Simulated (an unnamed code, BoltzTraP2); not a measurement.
# K3SF (invented, antiperovskite type): deformation potentials from strained cells

What does a small strain do to the gap and valleys of K3SF (invented, antiperovskite type)? The cell was relaxed beforehand at this level; its volume lies 24.1 % under that of the starting entry.

Program: the unnamed code. Level of theory: DFT PBEsol, scalar-relativistic, plane waves, PAW. Results are calculated unless marked as measured.

## Step 1: The structure

Symmetry: Pm-3m, No. 221, cubic system. Conventional cell: a = 5.873 Å, b = 5.873 Å, c = 5.873 Å, α = 90.00°, β = 90.00°, γ = 90.00°. Nearest to F lie 12 K at 4.15 Å. Nearest to S lie 6 K at 2.94 Å. Nearest to K lie 2 S at 2.94 Å. Farther neighbours and most contacts between anions are not listed.

## Step 2: Tight relaxation

The runs that follow take small differences, which need a base closer to rest than an ordinary relaxation gives.

The input, input.yaml:

```yaml
crystal:
  lattice:
    - [5.873222574, 0.0, 0.0]
    - [0.0, 5.873222574, 0.0]
    - [0.0, 0.0, 5.873222574]
  atoms:
    - { symbol: F, position: [0.0, 0.0, 0.0] }
    - { symbol: S, position: [0.5, 0.5, 0.5] }
    - { symbol: K, position: [0.5, 0.5, 0.0] }
    - { symbol: K, position: [0.5, 0.0, 0.5] }
    - { symbol: K, position: [0.0, 0.5, 0.5] }
kpoints:
  mp_grid: { grid: [6, 6, 6] }
hamiltonian:
  xc: pbesol
scf:
  occupations: { method: fixed }
output:
  forces: true
  stress: true
  eigenvalues: true
relax:
  adjacent_minimum: "off"
  f_tol: 0.001
  max_steps: 60
  cell: { stress_tol: 0.01 }
```

On the command line:

```bash
dft run input.yaml --threads 4 --pin off --max-ram 9216MiB --backend cpu --events-out ev --progress --plain --runs-dir out
```

Numbers of over 12 decimals in the logs are rounded to 6 here.

The program printed:

```text
Engine: dft, aarch64-unknown-linux-gnu
Pseudopotentials: kind: paw
Pseudopotential: F, paw, valence charge 7, recommended cutoff 420 eV (normal), F.paw
Pseudopotential: S, paw, valence charge 6, recommended cutoff 420 eV (normal), S.paw
Pseudopotential: K, paw, valence charge 9, recommended cutoff 420 eV (normal), K.paw
Functional definition: PBEsol
  exchange = pbesol_x
  correlation = pbesol_c
[...]
cell:  # Å, volume = 202.5953 Å³
    - [5.873222574, 0.0, 0.0]
    - [0.0, 5.873222574, 0.0]
    - [0.0, 0.0, 5.873222574]
  atoms:
    - { symbol: F, position: [0.0, 0.0, 0.0] }
    - { symbol: S, position: [0.5, 0.5, 0.5] }
    - { symbol: K, position: [0.5, 0.5, 0.0] }
    - { symbol: K, position: [0.5, 0.0, 0.5] }
    - { symbol: K, position: [0.0, 0.5, 0.5] }
[key lines of the parts left out:]
SCF converged after 7 iterations
Free energy (F): -6237.104906 eV
Fermi energy:    0.805371 eV
P = ⅓ Tr σ = -0.0036 GPa (-0.036 kbar)
```

Elapsed: 3.6 s, on 4 threads of Arm Neoverse V2, shared host; peak memory 0.49 GiB; 13 s of CPU time.

Little changed from the start: no atom moved by 0.005 Å and no cell edge by 0.1 %.

Numbers from this step:

- free energy: -6237.1049 eV
- pressure: -0.003563 GPa
- energy per atom: -1247.4210 eV
- volume per atom: 40.52 Å³
- VBM k: 0, 0, 0
- CBM k: 0, 0, 0
- gap on the ground-state mesh: 1.963 eV
- direct gap on the ground-state mesh: 1.963 eV

## Step 3: Effective masses

Central differences along 13 directions give the curvature at each extremum. Two step lengths are used, which the caption names.

input.yaml, the sections that differ from step 2:

```yaml
scf:
  occupations: { method: gaussian, width: 0.01 }
  n_extra_bands: 11
output:
  eigenvalues: true
  eigenstates:
    kpoints:
      - [0.0, 0.0, 0.0]
      - [0.007478019, 0.0, 0.0]
      - [0.0, 0.007478019, 0.0]
      - [0.0, 0.0, 0.007478019]
      - [0.005287758, 0.005287758, 0.0]
      - [0.005287758, -0.005287758, 0.0]
      - [0.005287758, 0.0, 0.005287758]
      - [0.005287758, 0.0, -0.005287758]
      [... 98 more points cut here ...]
checkpoint:
  read: start.run
  write: ck
  compress: false
  write_wavefunctions: false
  write_every: 100000
# crystal, kpoints, hamiltonian: as in step 2
# relax: removed
```

The program printed:

```text
Warning: checkpoint.read: basis.xc_grid differs: saved 2, current 1 (points along each axis for each point of the dense box; where the key is left out runs that use forces, runs that use the stress, dielectric runs by a finite field, finite-displacement phonons, runs of phonons.displacement_patterns under a GGA or a meta-GGA, phonons by method: dfpt, dielectric runs by the response, runs on support functions, runs on [...]
[...]
--- Band table (eV; the first three rows and the last of 20) ---
  k-point 0: bands = [... 16 lower, 0.0394, 0.8054, 0.8054, 0.8054, 2.7703, 5.4398, 5.4398, 5.8104, ... 7 higher]
  k-point 1: bands = [... 16 lower, 0.0407, 0.5788, 0.7840, 0.7840, 2.9839, 5.3641, 5.5886, 5.8596, ... 7 higher]
  k-point 2: bands = [... 16 lower, 0.0435, 0.1861, 0.7419, 0.7419, 3.5050, 4.9265, 5.9713, 5.9928, ... 7 higher]
  k-point 19: bands = [... 16 lower, -0.0947, 0.0164, 0.0164, 0.0164, 5.5416, 5.7262, 5.7262, 5.7262, ... 7 higher]
[key lines of the parts left out:]
SCF converged after 2 iterations
Free energy (F): -6237.105258 eV
Fermi energy:    1.787889 eV
```

Elapsed: 7 s, on 4 threads; peak memory 0.59 GiB; 27 s of CPU time.

Numbers from this step:

* free energy: -6237.1053 eV
* energy per atom: -1247.4211 eV
* gap: 1.965 eV
* gap on the ground-state mesh: 1.965 eV
* direct gap on the ground-state mesh: 1.965 eV
* least direct gap at the extrema: 1.965 eV

Principal masses from central differences at 0.008 and 0.03 1/Å; none where several bands meet, where no mass tensor could be fitted or where the gap at the point is too small for a parabola. Band extrema:

```csv
band,point,k1,k2,k3,valleys in the zone,degeneracy,E - E_VBM (eV),direct gap there (eV),m1 (m_e),m2 (m_e),m3 (m_e),DOS mass of one valley (m_e),conductivity mass (m_e),non-parabolicity (1/eV)
conduction,Γ,0,0,0,1,1,1.965,1.965,0.52,0.52,0.52,0.52,0.52,-
valence,Γ,0,0,0,1,3,0,1.965,-,-,-,-,-,-
```

The refined gap is 1.965 eV, within a few meV of the value on the ground-state mesh. The valence top is threefold here, which spin–orbit coupling would split.

## Step 4: Strained cell: uniform, +0.5 %

Uniform scaling of the cell gives the volume potentials and the stiffness against it.

The cell differs from the one that the last finished run ended in (a 5.873 → 5.903 Å, b 5.873 → 5.903 Å, c 5.873 → 5.903 Å).

The input, input.yaml:

```yaml
crystal:
  lattice:
    - [5.9025886869, 0.0, 0.0]
    - [0.0, 5.9025886869, 0.0]
    - [0.0, 0.0, 5.9025886869]
  atoms:
    - { symbol: F, position: [0.0, 0.0, 0.0] }
    - { symbol: S, position: [0.5, 0.5, 0.5] }
    - { symbol: K, position: [0.5, 0.5, 0.0] }
    - { symbol: K, position: [0.5, 0.0, 0.5] }
    - { symbol: K, position: [0.0, 0.5, 0.5] }
kpoints:
  mp_grid: { grid: [4, 4, 4] }
hamiltonian:
  xc: pbesol
scf:
  occupations: { method: gaussian, width: 0.01 }
  n_extra_bands: 9
output:
  forces: true
  stress: true
  eigenvalues: true
  eigenstates: { kpoints: [[0.0, 0.0, 0.0], [0.0, 0.0, 0.0]] }
  write_potential: true
  volumetric_format: npy
```

The program printed:

```text
[...]
Crystal: 5 atoms, lattice volume = 205.649 Å³
Basis set: ecut = 420 eV, 3959 PW (Γ), exchange–correlation on 80×80×80 points (8 copies of the dense FFT grid, shifted against one another)
Bands: 29, of which v1, the nominal top of the filled ones, is band 20 counted from 1 (19 counted from 0)
Symmetry: 48 space group operations
[...]
k-points: 10 of 64
[...]
k-point 0: bands = [... 16 lower, -0.0022, 0.7243, 0.7243, 0.7243, 2.6905, 5.3518, 5.3518, 5.7416, ... 5 higher]
  k-point 1: bands = [... 16 lower, 0.0006, 0.3060, 0.6832, 0.6832, 3.1315, 5.1071, 5.6748, 5.8432, ... 5 higher]
  k-point 2: bands = [... 16 lower, 0.0038, 0.0038, 0.6429, 0.6429, 4.0527, 4.1702, 5.9653, 5.9845, ... 5 higher]
  k-point 9: bands = [... 16 lower, -0.1482, -0.0246, -0.0246, -0.0246, 5.4670, 5.6195, 5.6195, 5.6195, ... 5 higher]
[key lines of the parts left out:]
SCF converged after 7 iterations
Free energy (F): -6237.102412 eV
Fermi energy:    1.707388 eV
P = ⅓ Tr σ = -0.1930 GPa (-1.930 kbar)
```

Wall time 1.4 s (4 threads); peak memory 0.46 GiB; 4.9 s of CPU time.

From the run's Fermi level; bands 1 to 20 are filled. Levels at the listed points:

```csv
k1,k2,k3,band 18 (eV),band 19 (eV),band 20 (eV),band 21 (eV),band 22 (eV),band 23 (eV)
0,0,0,-0.9831,-0.9831,-0.9831,0.9831,3.644,3.644
0,0,0,-0.9831,-0.9831,-0.9831,0.9831,3.644,3.644
```

The pressure is -0.19 GPa.

The run ends at a pressure of -0.19 GPa.

## Step 5: Strained cell: uniform, -0.5 %

The same strain reversed: the difference of the two runs gives the linear term.

The cell differs from the one that the last finished run ended in (a 5.903 → 5.844 Å, b 5.903 → 5.844 Å, c 5.903 → 5.844 Å).

input.yaml, as its differences from that of step 4:

```diff
@@ -2,5 +2,5 @@
   lattice:
-    - [5.9025886869, 0.0, 0.0]
-    - [0.0, 5.9025886869, 0.0]
-    - [0.0, 0.0, 5.9025886869]
+    - [5.8438564611, 0.0, 0.0]
+    - [0.0, 5.8438564611, 0.0]
+    - [0.0, 0.0, 5.8438564611]
   atoms:
```

The program printed:

```text
[...]
Crystal: 5 atoms, lattice volume = 199.572 Å³
Basis set: ecut = 420 eV, 3887 PW (Γ), exchange–correlation on 80×80×80 points (8 copies of the dense FFT grid, shifted against one another)
Bands: 29, of which v1, the nominal top of the filled ones, is band 20 counted from 1 (19 counted from 0)
Symmetry: 48 space group operations
[...]
k-points: 10 of 64
[...]
k-point 0: bands = [... 16 lower, 0.0809, 0.8913, 0.8913, 0.8913, 2.8492, 5.5236, 5.5236, 5.8809, ... 5 higher]
  k-point 1: bands = [... 16 lower, 0.0833, 0.4476, 0.8470, 0.8470, 3.2997, 5.2919, 5.8532, 5.9844, ... 5 higher]
  k-point 2: bands = [... 16 lower, 0.0858, 0.0858, 0.8039, 0.8039, 4.2501, 4.3413, 6.1086, 6.1580, ... 5 higher]
  k-point 9: bands = [... 16 lower, -0.0379, 0.0566, 0.0566, 0.0566, 5.6182, 5.8305, 5.8305, 5.8305, ... 5 higher]
[key lines of the parts left out:]
SCF converged after 7 iterations
Free energy (F): -6237.102318 eV
Fermi energy:    1.870242 eV
P = ⅓ Tr σ = 0.2033 GPa (2.033 kbar)
```

Wall time 1.4 s (4 threads); peak memory 0.46 GiB.

From the run's Fermi level; bands 1 to 20 are filled. Levels at the listed points:

```csv
k1,k2,k3,band 18 (eV),band 19 (eV),band 20 (eV),band 21 (eV),band 22 (eV),band 23 (eV)
0,0,0,-0.979,-0.979,-0.979,0.9789,3.653,3.653
0,0,0,-0.979,-0.979,-0.979,0.9789,3.653,3.653
```

The pressure is 0.20 GPa.

The run ends at a pressure of 0.20 GPa.

## Step 6: Strained cell: along z, +0.5 %

A stretch along z lowers the symmetry: it can split degenerate edges and shift valleys on the z axis against those on x and y.

The cell differs from the one that the last finished run ended in (a 5.844 → 5.873 Å, b 5.844 → 5.873 Å, c 5.844 → 5.903 Å).

input.yaml, as its differences from that of step 5:

```diff
@@ -2,5 +2,5 @@
   lattice:
-    - [5.8438564611, 0.0, 0.0]
-    - [0.0, 5.8438564611, 0.0]
-    - [0.0, 0.0, 5.8438564611]
+    - [5.873222574, 0.0, 0.0]
+    - [0.0, 5.873222574, 0.0]
+    - [0.0, 0.0, 5.9025886869]
   atoms:
```

The program printed:

```text
[...]
Crystal: 5 atoms, lattice volume = 203.608 Å³
Basis set: ecut = 420 eV, 3919 PW (Γ), exchange–correlation on 80×80×80 points (8 copies of the dense FFT grid, shifted against one another)
Bands: 29, of which v1, the nominal top of the filled ones, is band 20 counted from 1 (19 counted from 0)
Symmetry: 16 space group operations
[...]
k-points: 18 of 64
[...]
k-point 0: bands = [... 16 lower, 0.0256, 0.7668, 0.7850, 0.7850, 2.7426, 5.3961, 5.4208, 5.7859, ... 5 higher]
  k-point 1: bands = [... 16 lower, 0.0282, 0.3484, 0.7440, 0.7440, 3.1852, 5.1568, 5.7430, 5.8909, ... 5 higher]
  k-point 2: bands = [... 16 lower, 0.0311, 0.0311, 0.7039, 0.7039, 4.1067, 4.2259, 6.0103, 6.0454, ... 5 higher]
  k-point 17: bands = [... 16 lower, -0.1107, 0.0020, 0.0020, 0.0024, 5.5168, 5.6810, 5.6929, 5.6929, ... 5 higher]
[key lines of the parts left out:]
SCF converged after 7 iterations
Free energy (F): -6237.103706 eV
Fermi energy:    1.763840 eV
P = ⅓ Tr σ = -0.0661 GPa (-0.661 kbar)
```

Elapsed: 2.1 s, on 4 threads; peak memory 0.49 GiB; 7.7 s of CPU time.

From the run's Fermi level; bands 1 to 20 are filled. Levels at the listed points:

```csv
k1,k2,k3,band 18 (eV),band 19 (eV),band 20 (eV),band 21 (eV),band 22 (eV),band 23 (eV)
0,0,0,-0.9971,-0.9788,-0.9788,0.9788,3.632,3.657
0,0,0,-0.9971,-0.9788,-0.9788,0.9788,3.632,3.657
```

At this level the gap is 1.96 eV on the k-mesh of the self-consistent run, which can miss the band edges.

## Step 7: Strained cell: along z, -0.5 %

The opposite sign, so that central differences cancel the even orders.

The cell differs from the one that the last finished run ended in (c 5.903 → 5.844 Å).

input.yaml, as its differences from that of step 6:

```diff
@@ -4,3 +4,3 @@
     - [0.0, 5.873222574, 0.0]
-    - [0.0, 0.0, 5.9025886869]
+    - [0.0, 0.0, 5.8438564611]
   atoms:
```

The program printed:

```text
[...]
Crystal: 5 atoms, lattice volume = 201.582 Å³
Basis set: ecut = 420 eV, 3903 PW (Γ), exchange–correlation on 80×80×80 points (8 copies of the dense FFT grid, shifted against one another)
Bands: 29, of which v1, the nominal top of the filled ones, is band 20 counted from 1 (19 counted from 0)
Symmetry: 16 space group operations
[...]
k-points: 18 of 64
[...]
k-point 0: bands = [... 16 lower, 0.0537, 0.8281, 0.8281, 0.8473, 2.7955, 5.4533, 5.4782, 5.8305, ... 5 higher]
  k-point 1: bands = [... 16 lower, 0.0547, 0.4038, 0.7838, 0.7838, 3.2444, 5.2410, 5.7836, 5.9358, ... 5 higher]
  k-point 2: bands = [... 16 lower, 0.0577, 0.0577, 0.7406, 0.7406, 4.1947, 4.2840, 6.0627, 6.0960, ... 5 higher]
  k-point 17: bands = [... 16 lower, -0.0748, 0.0287, 0.0293, 0.0293, 5.5672, 5.7552, 5.7552, 5.7671, ... 5 higher]
[key lines of the parts left out:]
SCF converged after 7 iterations
Free energy (F): -6237.103686 eV
Fermi energy:    1.821398 eV
P = ⅓ Tr σ = 0.0659 GPa (0.659 kbar)
```

It took 2.1 s on 4 threads; peak memory 0.49 GiB; 7.7 s of CPU time.

From the run's Fermi level; bands 1 to 20 are filled. Levels at the listed points:

```csv
k1,k2,k3,band 18 (eV),band 19 (eV),band 20 (eV),band 21 (eV),band 22 (eV),band 23 (eV)
0,0,0,-0.9933,-0.9933,-0.9741,0.9741,3.632,3.657
0,0,0,-0.9933,-0.9933,-0.9741,0.9741,3.632,3.657
```

The run ends at a pressure of 0.07 GPa.

(Part 1 of 2 ends here.)

[Launcher and loader lines and one remark on files are left out of these logs.]

[Logs are printed without paths, hosts, clocks, repeated set-up lines and the standing remarks that a program may print on its own settings, such as how far it seeks lower states.]

[Hosts, paths, dates, database ids (printed as entryN), source tags and the programs' standing remarks are cut or masked in the printed files.]
